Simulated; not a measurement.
**BN (F-43m):Ca_B-H (0), local modes and isotope shifts**

Aim: the vibrational modes that Ca_B-H brings to BN (F-43m) at charge 0. Model: a cell of 64 host atoms with 1 Ca put on a site of the host and 1 H added, relaxed beforehand.

Calculated with an electronic-structure code; plane-wave PAW DFT, r2SCAN; finite-displacement force constants among the atoms nearest to a defect, the others at rest.

## Step 1: The structure

The cell holds 65 atoms: 31 B, 32 N, 1 Ca and 1 H. Its edges and angles: a = 7.219 Å, b = 7.219 Å, c = 7.219 Å, α = 90.0°, β = 90.0°, γ = 90.0°. It derives from BN (space group F-43m). Nearest the centre at fractional (0.500, 0.500, 0.500): Ca57 at 0.12 Å, N53 at 1.91 Å, N46 at 1.91 Å, N31 at 1.92 Å, N8 at 2.06 Å, B51 at 2.60 Å, B60 at 2.60 Å, B44 at 2.60 Å.

As a file:

```xyz
65
Lattice="7.2195 0.0000 0.0000 0.0000 0.0000 -7.2195 0.0000 7.2195 0.0000" Properties=species:S:1:pos:R:3 pbc="T T T"
B    -0.0026    0.0059   -0.0026
B    -0.0541    1.8097   -1.8065
B     1.8012    1.8097    0.0488
B     1.8012   -0.0456   -1.8065
N     0.8469    2.7325   -0.8522
N     0.8469    0.8554   -2.7293
N     2.7240    0.8554   -0.8521
N     2.4146    2.4230   -2.4198
B    -0.0188    3.6278    0.0135
B    -0.0007    5.4315   -1.8020
B     1.7968    5.4315   -0.0045
B     1.7297    3.6520   -1.7350
N     0.9005    6.3213   -0.9058
N     0.9033    4.5192   -2.7157
N     2.7104    4.5192   -0.9086
N     2.7135    6.3189   -2.7187
B    -0.0188   -0.0104   -3.6246
B    -0.0007    1.8052   -5.4283
B     1.7297    1.7382   -3.6487
B     1.7968    0.0077   -5.4283
N     0.9033    2.7189   -4.5160
N     0.9005    0.9090   -6.3181
N     2.7104    0.9118   -4.5160
N     2.7135    2.7220   -6.3157
B    -0.0073    3.6185   -3.6153
B    -0.0143    5.4263   -5.4231
B     1.7729    5.4613   -3.6692
B     1.7729    3.6724   -5.4581
N     0.8645    6.3555   -4.5220
N     0.8645    4.5252   -6.3523
N     2.5124    4.7221   -4.7189
N     2.7040    6.3541   -6.3509
B     3.6193   -0.0104    0.0135
B     3.6435    1.7382   -1.7350
B     5.4230    1.8052   -0.0045
B     5.4230    0.0077   -1.8020
N     4.5107    2.7189   -0.9086
N     4.5107    0.9118   -2.7157
N     6.3128    0.9090   -0.9057
N     6.3104    2.7220   -2.7187
B     3.6101    3.6185    0.0021
B     3.6640    5.4613   -1.7782
B     5.4178    5.4263    0.0090
B     5.4528    3.6724   -1.7782
N     4.5167    6.3555   -0.8698
N     4.7136    4.7221   -2.5177
N     6.3470    4.5252   -0.8698
N     6.3456    6.3541   -2.7093
B     3.6101    0.0012   -3.6153
B     3.6640    1.7814   -5.4581
B     5.4528    1.7814   -3.6692
B     5.4178   -0.0058   -5.4231
N     4.7137    2.5209   -4.7189
N     4.5167    0.8730   -6.3523
N     6.3470    0.8730   -4.5220
N     6.3456    2.7125   -6.3509
Ca    3.5369    3.5454   -3.5422
B     3.5702    5.4531   -5.4498
B     5.4446    5.4531   -3.5755
B     5.4446    3.5787   -5.4498
N     4.5067    6.3246   -4.5120
N     4.5067    4.5152   -6.3214
N     6.3161    4.5152   -4.5120
N     6.3161    6.3246   -6.3214
H     1.8562    1.8648   -1.8615
```

The cell's shortest repeat is 7.2 Å.

## Step 2: Vibrational modes, charge 0

Forces under small displacements give the force constants. A mode that lives on the defect needs only the atoms around it, at up to six displacements each.

The 5 atoms nearest to the defect's light atom are displaced in turn, the others stay at rest.

Input file phon.q0/input.yaml:

```yaml
crystal:
  lattice:
    - [7.21946078, 0.0, 0.0]
    - [0.0, 0.0, -7.21946078]
    - [0.0, 7.21946078, 0.0]
  atoms:
    - { symbol: B, position: [-0.00036439121, 0.00036673989, 0.00081198503] }
    - { symbol: B, position: [-0.00749046123, 0.25022597363, 0.25067015095] }
    - { symbol: B, position: [0.24949690872, -0.00675930208, 0.25067042979] }
    - { symbol: B, position: [0.24949695863, 0.25022624463, -0.00631332261] }
    - { symbol: "N", position: [0.11730535025, 0.11803590676, 0.37848987582] }
    - { symbol: "N", position: [0.11730561217, 0.37804470729, 0.11848028574] }
    - { symbol: "N", position: [0.37731581773, 0.11803498763, 0.11847936849] }
    - { symbol: "N", position: [0.33445342743, 0.3351780614, 0.3356215772] }
    - { symbol: B, position: [-0.00260721933, -0.0018766591, 0.50250456607] }
    - { symbol: B, position: [-0.00010102281, 0.24960662321, 0.75234001642] }
    - { symbol: B, position: [0.24887636064, 0.00062951423, 0.75234061484] }
    - { symbol: B, position: [0.23959151717, 0.24031989248, 0.50585130022] }
    - { symbol: "N", position: [0.12472857468, 0.12545987746, 0.87559606489] }
    - { symbol: "N", position: [0.12512046456, 0.3761631896, 0.62597256836] }
    - { symbol: "N", position: [0.37543184751, 0.12585065712, 0.62597358741] }
    - { symbol: "N", position: [0.37585481187, 0.37658582189, 0.87526250355] }
    - { symbol: B, position: [-0.00260679873, 0.50205864706, -0.00143386515] }
    - { symbol: B, position: [-0.00010161765, 0.75189486259, 0.25005185096] }
    - { symbol: B, position: [0.23959169467, 0.50540226914, 0.24076416408] }
    - { symbol: B, position: [0.24887705227, 0.75189559679, 0.00107330783] }
    - { symbol: "N", position: [0.12512059256, 0.62552726853, 0.37660829698] }
    - { symbol: "N", position: [0.12472821903, 0.87514982775, 0.12590517147] }
    - { symbol: "N", position: [0.37543218672, 0.62552806447, 0.1262959928] }
    - { symbol: "N", position: [0.37585599079, 0.87481653053, 0.37703088852] }
    - { symbol: B, position: [-0.00101671003, 0.50077550348, 0.50122061329] }
    - { symbol: B, position: [-0.00197865065, 0.75117431019, 0.75161845592] }
    - { symbol: B, position: [0.24557301934, 0.50824148258, 0.75647263315] }
    - { symbol: B, position: [0.24557299209, 0.75602798448, 0.50868692835] }
    - { symbol: "N", position: [0.11975237797, 0.62636086823, 0.88032638512] }
    - { symbol: "N", position: [0.11975203146, 0.87988402826, 0.62680539031] }
    - { symbol: "N", position: [0.34799919986, 0.65364113143, 0.65408620877] }
    - { symbol: "N", position: [0.37454434472, 0.87969186471, 0.88013521846] }
    - { symbol: B, position: [0.50132945918, -0.00187668893, -0.00143379032] }
    - { symbol: B, position: [0.50467341271, 0.2403202352, 0.2407649111] }
    - { symbol: B, position: [0.75116444323, 0.0006281013, 0.25005196451] }
    - { symbol: B, position: [0.75116445036, 0.24960682234, 0.00107284455] }
    - { symbol: "N", position: [0.6247976974, 0.12584873115, 0.37660784507] }
    - { symbol: "N", position: [0.6247979014, 0.37616281374, 0.12629474946] }
    - { symbol: "N", position: [0.87441830527, 0.12545906865, 0.12590505074] }
    - { symbol: "N", position: [0.87408741612, 0.37658524801, 0.37703019381] }
    - { symbol: B, position: [0.50004537538, -0.00028540264, 0.50122094096] }
    - { symbol: B, position: [0.50751124145, 0.24630356755, 0.7564727707] }
    - { symbol: B, position: [0.75044323605, -0.00124826895, 0.75161789787] }
    - { symbol: B, position: [0.75529734628, 0.24630324099, 0.50868613418] }
    - { symbol: "N", position: [0.62563043521, 0.12048179046, 0.88032566028] }
    - { symbol: "N", position: [0.65290786815, 0.34873323136, 0.65408276818] }
    - { symbol: "N", position: [0.87915407784, 0.12048173578, 0.62680575468] }
    - { symbol: "N", position: [0.87896160378, 0.37527542867, 0.8801346037] }
    - { symbol: B, position: [0.50004479193, 0.50077456948, 0.00015932361] }
    - { symbol: B, position: [0.50751238126, 0.75602764194, 0.24674782843] }
    - { symbol: B, position: [0.75529776768, 0.50824103492, 0.2467476032] }
    - { symbol: B, position: [0.75044253987, 0.75117284712, -0.00080420493] }
    - { symbol: "N", position: [0.65290966803, 0.65363779016, 0.34917736363] }
    - { symbol: "N", position: [0.62563024261, 0.87988239387, 0.12092533202] }
    - { symbol: "N", position: [0.87915385697, 0.6263602064, 0.12092527391] }
    - { symbol: "N", position: [0.8789618985, 0.8796906473, 0.37572128309] }
    - { symbol: Ca, position: [0.48991139111, 0.49064896034, 0.49109211277] }
    - { symbol: B, position: [0.49452654938, 0.75488311822, 0.75532839623] }
    - { symbol: B, position: [0.75415221316, 0.49525779249, 0.75532728182] }
    - { symbol: B, position: [0.75415276192, 0.75488227446, 0.4957032096] }
    - { symbol: "N", position: [0.62423917564, 0.6249705008, 0.87605016929] }
    - { symbol: "N", position: [0.62424014113, 0.87560481333, 0.62541581166] }
    - { symbol: "N", position: [0.87487438207, 0.62497171832, 0.62541682057] }
    - { symbol: "N", position: [0.87487455804, 0.87560568244, 0.87605104353] }
    - { symbol: H, position: [0.25710486651, 0.25784268592, 0.25830798998] }
  host:
    repeats: [2, 2, 2]
    atoms:
      - { symbol: B, position: [0.0, 0.0, 0.0] }
      - { symbol: B, position: [0.0, 0.5, 0.5] }
      # ... 6 more atoms of the perfect host
basis:
  ecutwfc: 500
  xc_grid: 2
hamiltonian:
  xc: r2scan
kpoints:
  mp_grid: { grid: [1, 1, 1] }
scf:
  occupations: { method: fermi_dirac, width: 0.01 }
  max_iter: 100
output: {}
checkpoint:
  read: "../q0.relax_smeared.run"
  write: "../phon.q0.run"
  compress: false
  write_wavefunctions: false
  write_every: 100000
phonons:
  supercell: [1, 1, 1]
  displaced_sites: [4, 5, 6, 7, 64]
```

On the command line:

```console
dft run input.yaml --threads 4 --pin off --max-ram 8478MiB --backend cpu --events-out ev --progress --plain --runs-dir out
```

Numbers of over 12 decimals in the logs are rounded to 6 here.

What it wrote:

```text
[... repeated set-up lines and file paths are left out, and long positions are rounded to six places ...]
Warning: the atoms were moved onto the symmetric positions of the space group found under crystal.symmetry.tolerance 1.0e-5 (fractional; [...]
Warning: basis.xc_grid 2: finite-displacement phonons take 5 at the least, and a number is run as typed, so the frequencies can be off [figures from the program's tests cut]
Warning: checkpoint.read: the run can stay near the saved state's solution: 8 site(s) moved relative to the saved geometry (max |Δs| = 3.734e-6 fractional); [...]
Engine: dft, aarch64-unknown-linux-gnu
Pseudopotentials: kind: paw
Pseudopotential: B, paw, valence charge 3, recommended cutoff 500 eV (meta_gga), B.paw
Pseudopotential: N, paw, valence charge 5, recommended cutoff 500 eV (meta_gga), N.paw
Pseudopotential: Ca, paw, valence charge 10, recommended cutoff 500 eV (meta_gga), Ca.paw
Pseudopotential: H, paw, valence charge 1, recommended cutoff 500 eV (meta_gga), H.paw
Functional definition: r2SCAN
  parameter k0 = 0.174
  parameter k1 = 0.065
  parameter a1 = 4.9479
  exchange = r2scan_x(k0 = k0, k1 = k1, a1 = a1)
  correlation = r2scan_c
Crystal: 65 atoms, lattice volume = 376.283 Å³
Basis set: ecut = 500 eV, 9627 PW (Γ), exchange–correlation on 108×108×108 points (8 copies of the dense FFT grid, shifted against one another)
Bands: 197, of which v1, the nominal top of the filled ones, is band 132 counted from 1 (131 counted from 0)
Symmetry: 2 space group operations
k-points: 1
Non-local potential: B, projectors of the file, l = 0: 2, l = 1: 2, l = 2: 1
Non-local potential: N, projectors of the file, l = 0: 2, l = 1: 2, l = 2: 1
Non-local potential: Ca, projectors of the file, l = 0: 3, l = 1: 2, l = 2: 2
Non-local potential: H, projectors of the file, l = 0: 2, l = 1: 1
PAW form: soft (Blöchl's): semilocal exchange-correlation on the pseudo side does not see the compensation charge
PAW frozen core: B, regenerated for the run's functional (the file was generated under x = pbe(κ = 0.804, μ = 0.219515), c = pbe(β = 0.066725))
PAW frozen core: N, regenerated for the run's functional (the file was generated under x = pbe(κ = 0.804, μ = 0.219515), c = pbe(β = 0.066725))
PAW frozen core: Ca, regenerated for the run's functional (the file was generated under x = pbe(κ = 0.804, μ = 0.219515), c = pbe(β = 0.066725))
PAW one-centre angular grid: B, 302 points (default); XC on 160 Gauss nodes
PAW one-centre angular grid: N, 302 points (default); XC on 160 Gauss nodes
PAW one-centre angular grid: Ca, 302 points (default); XC on 160 Gauss nodes
PAW one-centre angular grid: H, 302 points (default); XC on 160 Gauss nodes
Initial density: read from a saved state, or passed on in memory by an earlier SCF of this step, an earlier step, the calling program or the single point that the run made first, carried with its atoms to this geometry
Initial wavefunctions: pseudopotential atomic-orbital guess
Functional: x = r2scan, c = r2scan; τ floored in thin density (d = 2e-4 eV/Å³)
iter 1 solved again at ethr=2.73e-7 eV; its pass at ethr=3.10e-3 eV (dr2=7.20e-4 eV) is discarded
SCF iter   1: F=—  HF=-19074.776316 eV  |F-HF|=—  |Δ(HF+E_count)|=         —  Δρ=3.11e-6  dr2=1.65e-8  dr2_τ=1.34e-7  ethr=2.73e-7  ⟨swp⟩=10.0  Hψ=1716  notcnv=0
eigensolver tolerance schedule: the retry pair's looser diagonalisation over-reported the residual by 43666.56 of it (diagonalisation noise at an unbounded share of the residual, at the tolerance the schedule requests for it); [...]
preconditioner: auto → Resta (q_TF=auto, 2.572 Å⁻¹)  ε∞=3.7  [insulator: Δε(μ)=4.022 eV  Ē_g=19.000 eV  σ=0.010 eV  W_gap=1.00  n_scr=92 (ndim 8)  ℏωp=31.0 eV  f_vac=0.000  D(μ)=0.00/eV (n_scr^D=0)  ε∞_Penn≈3.7]
[...]
SCF 8 converged in 4 iterations: F = -19074.777171 eV  dr2 = 1.56e-12
[...]
SCF 9 converged in 7 iterations: F = -19074.777168 eV  dr2 = 7.64e-13
[...]
SCF 10 converged in 4 iterations: F = -19074.777173 eV  dr2 = 9.19e-13
[...]
SCF 11 converged in 7 iterations: F = -19074.777083 eV  dr2 = 3.00e-12
[...]
SCF 12 converged in 4 iterations: F = -19074.777071 eV  dr2 = 2.65e-12
[...]
SCF 13 converged in 7 iterations: F = -19074.777085 eV  dr2 = 2.91e-12
[...]
SCF 14 converged in 4 iterations: F = -19074.777069 eV  dr2 = 1.46e-12
[...]
SCF 15 converged in 7 iterations: F = -19074.777105 eV  dr2 = 1.06e-12
[...]
SCF 16 converged in 4 iterations: F = -19074.777122 eV  dr2 = 2.18e-12
[...]
SCF 17 converged in 7 iterations: F = -19074.777105 eV  dr2 = 1.02e-12
[...]
SCF 18 converged in 4 iterations: F = -19074.777122 eV  dr2 = 2.23e-12
[...]
SCF 19 converged in 7 iterations: F = -19074.777116 eV  dr2 = 1.91e-12
[...]
SCF 20 converged in 4 iterations: F = -19074.777132 eV  dr2 = 2.37e-12
SCF converged after 2 iterations
Free energy (F): -19074.777240 eV
Harris-Foulkes:  -19074.777240 eV  (|F-HF|=7.28e-12)
Internal energy: -19074.777240 eV  (E = F + TS)
E sigma→0 (E₀):  -19074.777240 eV
Fermi energy:    14.169214 eV
--- Per-component energies (eV) ---
  E_band       = 752.682539
  E_kinetic    = 6286.327738
  E_local      = -6075.985144  (includes V_loc(G=0)·N_el)
  E_nonlocal   = 1854.647447
  E_hartree    = 1773.058517
  E_xc         = -3089.033330
  E_vxc        = -4283.629858  (∫ρ·V_xc dr)
  E_paw        = -7496.326713  (= ΣΔE_a)
  E_vpaw       = -810.222481  (= ΣTr[D̂ρ^β])
  E_aug_tail   = 0.000057  (compensation charges beyond the density's cutoff)
  E_vtau       = 235.427746  (kinetic-family band-sum trace: ∫τ·v_τ [+ j·A + Jᵃ·Aᵃ] dr)
  E_ewald      = -12325.727376
  E_core_change = -1.738436  (= ΣΔE_core)
  E_smearing   = -0.000000  (= −TS)
  E_closure    = -0.000000  (closes the sum)
  Σ components = -19074.777240   (vs F -19074.777240, Δ=0.00e0)
--- Forces (eV/Å), atoms counted from 1 ---
  atom   1  B     -0.00003025     0.00007665     0.00003025
  atom   2  B      0.00063755     0.00055204    -0.00051807
  [... 5 atoms left out ...]
  atom   8  N      0.00246103     0.00324990    -0.00246103
  [... 22 atoms left out ...]
  atom  31  N      0.00117660    -0.00005498     0.00010816
  [... 12 atoms left out ...]
  atom  44  B     -0.00023762     0.00004767    -0.00039756
  [... 1 atom left out ...]
  atom  46  N     -0.00010816    -0.00005498    -0.00117660
  [... 3 atoms left out ...]
  atom  50  B      0.00006460     0.00045563     0.00025846
  atom  51  B     -0.00025846     0.00045563    -0.00006460
  [... 1 atom left out ...]
  atom  53  N     -0.00007413     0.00126204     0.00007413
  [... 3 atoms left out ...]
  atom  57  Ca    -0.00022185    -0.00029324     0.00022185
  [... 1 atom left out ...]
  atom  59  B     -0.00009518    -0.00018555    -0.00042410
  atom  60  B     -0.00009374     0.00035516     0.00009374
  [... 5 atoms left out ...]
  max |Σ_I F_I| component: 9.17e-3 eV/Å
--- Band table (eV) ---
  k-point 0: bands = ["-26.5892", "-10.2918", "-9.4178", "-8.6074", [... 189 left out ...] "24.7825", "24.7825", "24.8537", "25.1643"]
--- Phonons: 18 displaced members + reference (amplitude 0.0025 Å, Σ member SCF iterations 99) ---
  symmetry images taken by strict's conditions (phonons.symmetry_images: auto; settled by no image being taken that strict refuses)
  force constants formed among 5 of 65 sites (N 4, N 5, N 6, N 7, H 64); the other 60 at rest. The modes move the named sites alone.
  the frequencies, the zero-point energy and the sums are of the block with the acoustic sum rule laid on its rows. Row sums over every site: 3.6e-2 eV/Å² at the most
  transpose residual: 1.7e-4 eV/Å²
  largest component of a force at the reference: 3.5e-3 eV/Å on a named site, 1.3e-3 eV/Å on a site at rest
  frequencies among the named sites at Γ of the cell (cm⁻¹): 752.42 752.49 764.92 793.90 793.91 823.18 823.21 844.17 858.05 996.30 996.31 1118.87 1325.26 1325.38 3915.98
  unstable modes among the named sites: 0
  frequencies as built, with no sum rule (cm⁻¹): 752.71 752.83 764.89 793.89 794.02 823.38 823.48 844.51 858.32 996.37 996.49 1119.05 1325.40 1325.40 3916.02
  zero-point energy: 1.046697 eV/cell   skipped modes (ω ≤ 0): 0
  not written: the harmonic force-constant file, the file of eigenvectors (these modes' are written with the force constants), the density of states and the dispersion, which are of every site
```

Elapsed: 65 s, on 4 threads of Arm Neoverse V1, shared host; peak memory 0.73 GiB.

Frequencies (cm⁻¹): 752, 752, 765, 794, 794, 823, 823, 844, 858, 996, 996, 1119, 1325, 1325, 3916.

The highest modes, neighbours within 0.3 cm⁻¹ together, with the atoms that hold the largest share of the mass-weighted motion:

| mode (cm⁻¹) | modes | mostly on | share |
| --- | --- | --- | --- |
| 3916 | 1 | H65 | 0.94 |
| 1325 | 2 | H65 | 0.96 |
| 1119 | 1 | 4 N atoms | 0.98 |
| 996 | 2 | 4 N atoms | 0.97 |
| 858 | 1 | 4 N atoms | 1.00 |
| 844 | 1 | 4 N atoms | 0.96 |
| 823 | 2 | 3 N atoms | 0.99 |
| 794 | 2 | 4 N atoms | 1.00 |

Displacements in the mode at 3916 cm⁻¹, the longest set to 1:

| atom | x | y | z |
| --- | --- | --- | --- |
| H65 | -0.58 | -0.58 | 0.58 |
| N8 | 0.04 | 0.04 | -0.04 |

The same force constants with one atom's mass changed (harmonic; one of equivalent atoms and modes; a selection: the three modes with most weight on each atom were tried, and rows pass where the shift fits the atom's share). 0.113 u is the muon, whose zero-point motion makes the harmonic value poor.

| atom | mass (u) | new mass (u) | mode (cm⁻¹) | with the new mass (cm⁻¹) | old over new |
| --- | --- | --- | --- | --- | --- |
| H65 | 1.008 | 0.113 | 3916 | 11386 | 0.344 |
| H65 | 1.008 | 0.113 | 1325 | 3919 | 0.338 |
| H65 | 1.008 | 2.014 | 3916 | 2854 | 1.372 |
| H65 | 1.008 | 3.016 | 3916 | 2405 | 1.628 |
| N5 | 14.007 | 15.000 | 996 | 979 | 1.018 |
| N8 | 14.007 | 15.000 | 844 | 826 | 1.022 |
| N5 | 14.007 | 15.000 | 823 | 807 | 1.020 |
| N5 | 14.007 | 15.000 | 794 | 784 | 1.012 |
| N8 | 14.007 | 15.000 | 752 | 733 | 1.027 |

## Step 3: Summary of results

| Property | Result |
| --- | --- |
| atoms displaced | 5 |
| highest modes | 3916, 1325 (2 modes), 1119, 996 (2 modes) cm⁻¹ |
| highest mode lies on | H65, share 0.94 |

What this shows: The highest mode among the displaced atoms lies at 3916 cm⁻¹, with a share of 0.94 on H65. More than 3 % above the host's highest zone-centre mode (1274 cm⁻¹, from a linear-response run of the host's unit cell, which may be at another functional or a lower cutoff, so it is good to some per cent) lie 3916 cm⁻¹ (H65), 1325 cm⁻¹ (2 modes, H65). A mode above the host's spectrum can't spread into the crystal, and holding atoms can only lower the highest mode, so that one is local unless the host has higher modes off the zone centre. In the relaxed cell the nearest neighbours of H65 are N8 at 0.97 Å, N5 at 1.67 Å and N6 at 1.67 Å. Deuterium moves the 3916 cm⁻¹ mode to 2854 cm⁻¹, a ratio of 1.372 against √2 = 1.414 for a hydrogen on a fixed wall. These values are harmonic: anharmonicity lowers a free stretch of hydrogen by some per cent, and for hydrogen in a short hydrogen bond or a bridge it is much larger. Limits: harmonic modes at zero temperature, the far atoms held, one cell of 65 atoms sampled at the zone centre, and r2SCAN's own bond lengths, which move frequencies by a few per cent. The run warns that the grid of the exchange–correlation energy is coarse for finite displacements.

[Logs are printed without paths, hosts, clocks, repeated set-up lines and the standing remarks that a program may print on its own settings, such as how far it seeks lower states.]

[Hosts, paths, dates, database ids (printed as entryN), source tags and the programs' standing remarks are cut or masked in the printed files.]

[For some hosts the program warned that the k-mesh of the response run may be too coarse for force constants and the static dielectric constant; such warnings are not shown here.]
